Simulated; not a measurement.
# What CaTiO3 (model cell, started as cubic perovskite with Ti in the octahedra) distorts into, part 3 of 3

Which phase does CaTiO3 (model cell, started as cubic perovskite with Ti in the octahedra) fall into along its unstable mode, and how much energy does it gain?

DFT PBEsol, scalar-relativistic, plane waves, PAW; PAW set soft_1.

So far. Step 5 (Energy along the mode, all amplitudes (two of the runs …): The lowest of the steps tried is at 0.45 Å, 44.8 meV/atom below the parent; the bottom of the well need not coincide with a step. Step 7 (The new phase in its own primitive cell): The largest force component left is 0.062 meV/Å and the pressure is -0.003 GPa, within the tolerances set. The cell now holds 11.05 Å³/atom. The relaxed cell has a = 5.339, c = 7.756 Å (conventional setting).

## 8. Modes of the new phase

A relaxed structure may still be a saddle point, so its zone-centre modes are computed. The response to a homogeneous field gives the Born charges and the dielectric tensor.

input.yaml reads:

```yaml
crystal:
  lattice:
    - [-2.6696251185, 2.6696251185, 3.8777840129]
    - [2.6696251185, -2.6696251185, 3.8777840129]
    - [2.6696251185, 2.6696251185, -3.8777840129]
  atoms:
    - { symbol: Ca, position: [0.25, 0.75, 0.5] }
    - { symbol: Ca, position: [0.75, 0.25, 0.5] }
    - { symbol: Ti, position: [0.0, 0.0, 0.0] }
    - { symbol: Ti, position: [0.5, 0.5, 0.0] }
    - { symbol: O, position: [0.18922493, 0.68922493, 0.87844986] }
    - { symbol: O, position: [0.81077507, 0.31077507, 0.12155014] }
    - { symbol: O, position: [0.75, 0.75, 0.0] }
    - { symbol: O, position: [0.25, 0.25, 0.0] }
    - { symbol: O, position: [0.31077507, 0.18922493, 0.5] }
    - { symbol: O, position: [0.68922493, 0.81077507, 0.5] }
kpoints:
  mp_grid: { grid: [8, 8, 8] }
hamiltonian:
  xc: pbesol
  pseudopotentials: { kind: paw, paw: { folder: soft_1 }, xc_functional: pbe }
scf:
  occupations: { method: fixed }
output:
  eigenvalues: true
phonons:
  method: dfpt
  dielectric: true
  rigid_motions: translations
```

Launch:

```sh
$ dft run input.yaml --threads 8 --pin off --max-ram 16384MiB --backend cpu --events-out ev --progress --plain --runs-dir out
```

Numbers of over 12 decimals in the logs are rounded to 6 here.

Log:

```text
[...]
Crystal: 10 atoms, lattice volume = 110.546 Å³
Basis set: ecut = 420 eV, 2141 PW (Γ), exchange–correlation on 80×80×80 points (8 copies of the dense FFT grid, shifted against one another)
Bands: 50, of which v1, the nominal top of the filled ones, is band 40 counted from 1 (39 counted from 0)
Symmetry: 16 space group operations
k-points: 260 of 512 (irreducible under 1 space group operation, time reversal used)
[...]
SCF iter   1: F=—  HF=-11918.343474 eV  |F-HF|=—  |Δ(HF+E_count)|=         —  Δρ=6.16e-2  dr2=4.14e0  ethr=3.10e-3  ⟨swp⟩=5.2  Hψ=42996  notcnv=0  defer=1572
[...]
SCF iter  12: F=-11917.340096 eV  HF=-11917.340096 eV  |F-HF|=3.64e-12  |Δ(HF+E_count)|=  1.82e-11  Δρ=6.31e-8  dr2=4.36e-12  ethr=1.00e-12  ⟨swp⟩=15.4  Hψ=78177  notcnv=0
SCF 1 converged in 12 iterations: F = -11917.340096 eV  dr2 = 4.36e-12
[...]
NSCF: frozen V_eff on 3 k-points
DFPT response loops at Γ: preconditioner auto → Resta (q_TF=auto, 2.585 Å⁻¹)  ε∞=5.0 (no band partly filled); β = 1.00, the filter's whole step (`scf.mixing.beta` (0.50) is not read by the response loops at its default; to damp them type it under 1.00, their step now; it binds the ground state too); Broyden in place of MSR1
── the response to a field inside a basis, on 8×8×8 k-points: an SCF that follows is theirs, and a resumed run solves both again ──
Bands: 41, of which v1, the nominal top of the filled ones, is band 40 counted from 1 (39 counted from 0)
k-points: 56 of 512
[...]
Eigensolver: Dense (56 Hₖ)
SCF iter   1: F=—  HF=-11917.196129 eV  |F-HF|=—  |Δ(HF+E_count)|=         —  Δρ=4.36e-4  dr2=5.45e-5  ethr=1.00e-1
[...]
SCF iter   5: F=-11917.196195 eV  HF=-11917.196195 eV  |F-HF|=5.56e-9  |Δ(HF+E_count)|=   1.10e-7  Δρ=6.10e-6  dr2=4.08e-8  ethr=4.64e-10
SCF 1 converged in 5 iterations: F = -11917.196195 eV  dr2 = 4.08e-8
[...]
SCF converged after 12 iterations
Free energy (F): -11917.340096 eV
[...]
Internal energy: -11917.340096 eV  (E = F + TS)
E sigma→0 (E₀):  -11917.340096 eV
Fermi energy:    9.227133 eV
[...]
--- Band table (eV; the first three rows and the last of 260) ---
  k-point 0: bands = [... 36 lower, 9.1171, 9.1171, 9.2143, 9.2143, 11.6191, 11.6191, 11.7416, 13.2446, ... 6 higher]
  k-point 1: bands = [... 36 lower, 8.8946, 8.9823, 9.0526, 9.1916, 11.6133, 11.8905, 12.0644, 13.3827, ... 6 higher]
  k-point 2: bands = [... 36 lower, 8.7878, 8.8058, 8.8608, 9.2271, 11.6082, 12.4817, 12.6819, 13.3300, ... 6 higher]
  k-point 259: bands = [... 36 lower, 7.7605, 8.8547, 9.1305, 9.1305, 11.8462, 13.0739, 13.0739, 13.1273, ... 6 higher]
--- Phonons (Γ-DFPT): 8 representative perturbations + reference, on 260 of 512 k-points (Σ response iterations 32) ---
  k mesh reduced under 1 symmetry operation, with k and −k counted as one. Each operation leaves every solved perturbation unchanged. A smaller set is not considered because the run solves the response to a homogeneous field
  ASR residual: 4.960e-5 → 0.000e0 eV/Å²; symmetrization residual: 4.321e-6 eV/Å²
  ASR residual per site (eV/Å²): 2.44e-5 2.44e-5 4.96e-5 4.96e-5 8.69e-6 8.69e-6 1.42e-5 1.42e-5 8.69e-6 8.69e-6
  Γ frequencies (cm⁻¹): -105.45 -105.45 -28.38 -28.38 0.00 0.00 0.00 135.33 176.04 176.04 188.50 188.50 208.80 226.44 254.22 254.22 290.94 295.67 431.52 431.52 433.33 438.77 438.77 454.83 512.84 523.13 523.13 523.61 560.35 829.16
  ε∞ (high-frequency dielectric tensor):
        6.304315     0.000000     0.000000
        0.000000     6.304315    -0.000000
        0.000000    -0.000000     6.368553
  softest optical mode at Γ: -105.45 cm⁻¹; the repairs (sum rule, projections) moved no ω² at Γ by more than (1.59 cm⁻¹)²
  Born effective charges Z* (e; rows j = field, columns β = displacement):
    site 0:
         2.38618    0.00000   -0.00000
        -0.00000    2.38618   -0.00000
        -0.00000    0.00000    2.67315
    site 1:
         2.38618    0.00000   -0.00000
        -0.00000    2.38618   -0.00000
        -0.00000    0.00000    2.67315
    site 2:
         6.99638    0.82006    0.00000
        -0.82006    6.99638    0.00000
         0.00000    0.00000    7.13611
    site 3:
         6.99638   -0.82006   -0.00000
         0.82006    6.99638   -0.00000
        -0.00000    0.00000    7.13611
    site 4:
        -3.73571    1.79535   -0.00000
         1.79535   -3.73571    0.00000
        -0.00000   -0.00000   -2.08723
    site 5:
        -3.73571    1.79535   -0.00000
         1.79535   -3.73571   -0.00000
        -0.00000   -0.00000   -2.08723
    site 6:
        -1.91113    0.00000    0.00000
        -0.00000   -1.91113   -0.00000
         0.00000   -0.00000   -5.63481
    site 7:
        -1.91113    0.00000    0.00000
        -0.00000   -1.91113    0.00000
        -0.00000    0.00000   -5.63481
    site 8:
        -3.73571   -1.79535    0.00000
        -1.79535   -3.73571   -0.00000
        -0.00000    0.00000   -2.08723
    site 9:
        -3.73571   -1.79535   -0.00000
        -1.79535   -3.73571    0.00000
        -0.00000    0.00000   -2.08723
  Z* charge neutrality: 5.552e-3 e pre-enforcement
  solved inside a basis spanned on kpoints, on 8×8×8 k-points, its susceptibility summed on 10×10×10: ε∞ is read to err by 2.3e-2, Z* by 2.5e-2 e (field_mesh: kpoints solves on kpoints); Z* is corrected for what the basis lacks
  optical modes at Γ without the LO–TO term, one row a degenerate level:
      ω (cm⁻¹)  modes    IR ((D/Å)²/amu)
       -105.45      2             0.0000
        -28.38      2           230.8236
        135.33      1           129.9963
        176.04      2            20.5963
        188.50      2             0.0000
        208.80      1             0.0000
        226.44      1            10.1018
[...]
optical modes at Γ + LO–TO along q̂ = [1.0000, 0.0000, 0.0000]:
      ω (cm⁻¹)  modes    IR ((D/Å)²/amu)
[...]
optical modes at Γ + LO–TO along q̂ = [0.0000, 1.0000, 0.0000]:
      ω (cm⁻¹)  modes    IR ((D/Å)²/amu)
[...]
optical modes at Γ + LO–TO along q̂ = [0.0000, 0.0000, 1.0000]:
      ω (cm⁻¹)  modes    IR ((D/Å)²/amu)
[...]
290.94      1             0.0000
        295.67      1             0.0000
        431.52      2            12.2909
        433.33      1             0.0000
        438.77      2             0.0000
        454.83      1             0.0000
        470.97      1            14.5693
        512.84      1             0.0000
        523.13      2            57.7275
        523.61      1             0.0000
        800.19      1           159.3771
        829.16      1             0.0000
```

Run time: 6.4 min. Hardware: 8 threads of Intel Xeon at 2.70GHz, shared host; peak memory 5.8 GiB.

Numbers from this step:

| Property | Result |
| --- | --- |
| sum-rule residual before enforcement | 4.96e-5 eV/Å² |
| miss of the charge sum rule | 0.005552 e |
| estimated error of the dielectric tensor | 0.02341 |
| estimated error of the Born charges | 0.02457 e |
| point group | 4/mmm |
| highest optical mode at the zone centre (no LO-TO term) | 829.2 cm⁻¹ |
| lowest optical zone-centre mode | -105.5 cm⁻¹ |
| mean high-frequency dielectric constant | 6.326 |
| largest Born charge (third of the trace) | 7.043 e |
| top of the zone-centre spectrum with the field | 829.2 cm⁻¹ |

Without the LO-TO term. Patterns of degenerate modes are one choice out of their space. Modes at Γ, with each element's share of the kinetic energy (negative means imaginary):

```
mode  frequency (cm⁻¹)  symmetry  Ca %  Ti %  O %
   1            -105.5        Eg    12     0   88
   2            -105.5        Eg    12     0   88
   3             -28.4        Eu    15    21   64
   4             -28.4        Eu    15    21   64
   5               0.0  acoustic    29    35   35
   6               0.0  acoustic    29    35   35
   7               0.0  acoustic    29    35   35
   8             135.3       A2u     0    50   50
   9             176.0        Eu    49    47    4
  10             176.0        Eu    49    47    4
  11             188.5        Eg    87     0   13
  12             188.5        Eg    87     0   13
  13             208.8       B2g   100     0    0
  14             226.4       A2u    70    15   15
  15             254.2        Eu     6     1   93
  16             254.2        Eu     6     1   93
  17             290.9       B1u     0     0  100
  18             295.7       A1g     0     0  100
  19             431.5        Eu     0    96    4
  20             431.5        Eu     0    96    4
  21             433.3       A1u     0   100    0
  22             438.8        Eg     1     0   99
  23             438.8        Eg     1     0   99
  24             454.8       B2g     0     0  100
  25             512.8       A2g     0     0  100
  26             523.1        Eu     0     0  100
  27             523.1        Eu     0     0  100
  28             523.6       B1g     0     0  100
  29             560.4       A2u     0     0  100
  30             829.2       A2g     0     0  100
```

Displacements in mode 1 (-105.5 cm⁻¹), the largest set to 1:
```
Ca1 -0.01  0.30  0.00
Ca2  0.01 -0.30  0.00
Ti3  0.00  0.00  0.00
Ti4  0.00  0.00  0.00
O5   0.00  0.00 -0.56
O6   0.00  0.00  0.56
O7  -0.04 -1.00  0.00
O8   0.04  1.00  0.00
O9   0.00  0.00 -0.60
O10  0.00  0.00  0.60
```

Displacements in mode 22 (438.8 cm⁻¹), the largest set to 1:
```
Ca1  0.00  0.11  0.00
Ca2  0.00 -0.11  0.00
Ti3  0.00  0.00  0.00
Ti4  0.00  0.00  0.00
O5   0.00  0.00 -0.79
O6   0.00  0.00  0.79
O7   0.01  1.00  0.00
O8  -0.01 -1.00  0.00
O9   0.00  0.00 -0.80
O10  0.00  0.00  0.80
```

Optical modes at the zone centre, without and with the macroscopic field of the longitudinal modes; each column is sorted by frequency, so a row need not hold one and the same mode. Modes with and without the field, by row:

```
rank among optical modes  no field (cm⁻¹)  q along (1, 0, 0) (cm⁻¹)  q along (0, 0, 1) (cm⁻¹)
                       1           -105.5                    -105.5                    -105.5
                       2           -105.5                    -105.5                    -105.5
                       3            -28.4                     -28.4                     -28.4
                       4            -28.4                     135.3                     -28.4
                       5            135.3                     167.3                       176
                       6              176                       176                       176
                       7              176                     188.5                     188.5
                       8            188.5                     188.5                     188.5
                       9            188.5                     208.8                     208.8
                      10            208.8                     226.4                     220.5
                      11            226.4                     250.2                     254.2
                      12            254.2                     254.2                     254.2
                      13            254.2                     290.9                     290.9
                      14            290.9                     295.7                     295.7
                      15            295.7                     401.2                     431.5
                      16            431.5                     431.5                     431.5
                      17            431.5                     433.3                     433.3
                      18            433.3                     438.8                     438.8
                      19            438.8                     438.8                     438.8
                      20            438.8                     454.8                     454.8
                      21            454.8                     464.1                       471
                      22            512.8                     512.8                     512.8
                      23            523.1                     523.1                     523.1
                      24            523.1                     523.6                     523.1
                      25            523.6                     560.4                     523.6
                      26            560.4                     767.9                     800.2
                      27            829.2                     829.2                     829.2
```

Born charge (rows field, columns displacement) (e), principal values of the symmetric part by kind of site:

```
atom  atoms with these values    low  middle   high   mean
 Ca1                        2   2.39    2.39   2.67   2.48
 Ti3                        2   7.00    7.00   7.14   7.04
  O5                        4  -5.53   -2.09  -1.94  -3.19
  O7                        2  -5.63   -1.91  -1.91  -3.15
```

In full for O7:

```
-1.91  0.00  0.00
 0.00 -1.91  0.00
 0.00  0.00 -5.63
```

High-frequency dielectric tensor:

```
6.30 0.00 0.00
0.00 6.30 0.00
0.00 0.00 6.37
```

Transverse modes; imaginary modes are left out. Lines of the infrared spectrum (strongest = 100):

```
position (cm⁻¹)  relative intensity
            135                 100
            176                  16
            188                 0.0
            209                 0.0
            226                 7.8
            254                 5.1
            291                 0.0
            296                 0.0
            432                 9.5
            433                 0.0
            439                 0.0
            455                 0.0
            513                 0.0
            523                  44
            524                 0.0
            560                  26
            829                 0.0
```

Before it was imposed, the acoustic sum rule was missed by 5.0e-5 eV/Å² and the charge sum rule by 0.0056 e. Small misses are needed for a sound result but don't prove that mesh and cutoff are converged. The lowest optical mode is imaginary, 105.5i cm⁻¹, so the energy falls along it.

## 9. Results

| Item | Value |
| --- | --- |
| unstable mode of the parent | q = (-0.5, -0.5, -0.5), 208i cm⁻¹ |
| depth at the lowest point sampled | 44.8 meV/atom |
| largest atomic shift at that point | 0.45 Å |
| space group reached (within 0.01 Å) | I4/mcm |
| energy gained over the parent (first relaxation, on the mesh of the frozen mode) | 51.6 meV/atom |
| volume per atom, phase reached | 11.1 Å³ |
| gap on the k-mesh, phase reached | 2.38 eV |
| lowest optical zone-centre mode, phase reached | -105 cm⁻¹ |
| highest optical mode at the zone centre (no LO-TO term), phase reached | 829 cm⁻¹ |

What this shows: Along this mode the structure falls into I4/mcm, 51.6 meV/atom below the parent. At the parent's cell the well is 44.78 meV/atom deep on the steps tried, with its lowest point at a shift of 0.45 Å. Relaxing atoms and cell changes the gain by +6.79 meV/atom against the lowest step (energies at zero smearing). The new phase still has an imaginary mode at the zone centre of its cell, so it is a saddle point on the way to a lower structure. Of the 4 patterns followed to their end from this parent, this one ends 6.89 meV/atom above the lowest, Imma. Each path keeps the symmetry of its pattern, so a lower phase may lie along a pattern not tried. The PAW files were made for PBE and serve the other functionals too. The starting cell was built on a prototype and not taken from a measurement, so the phase need not exist.

[Logs are printed without paths, hosts, clocks, repeated set-up lines and the standing remarks that a program may print on its own settings, such as how far it seeks lower states.]

[Hosts, paths, dates, database ids (printed as entryN), source tags and the programs' standing remarks are cut or masked in the printed files.]
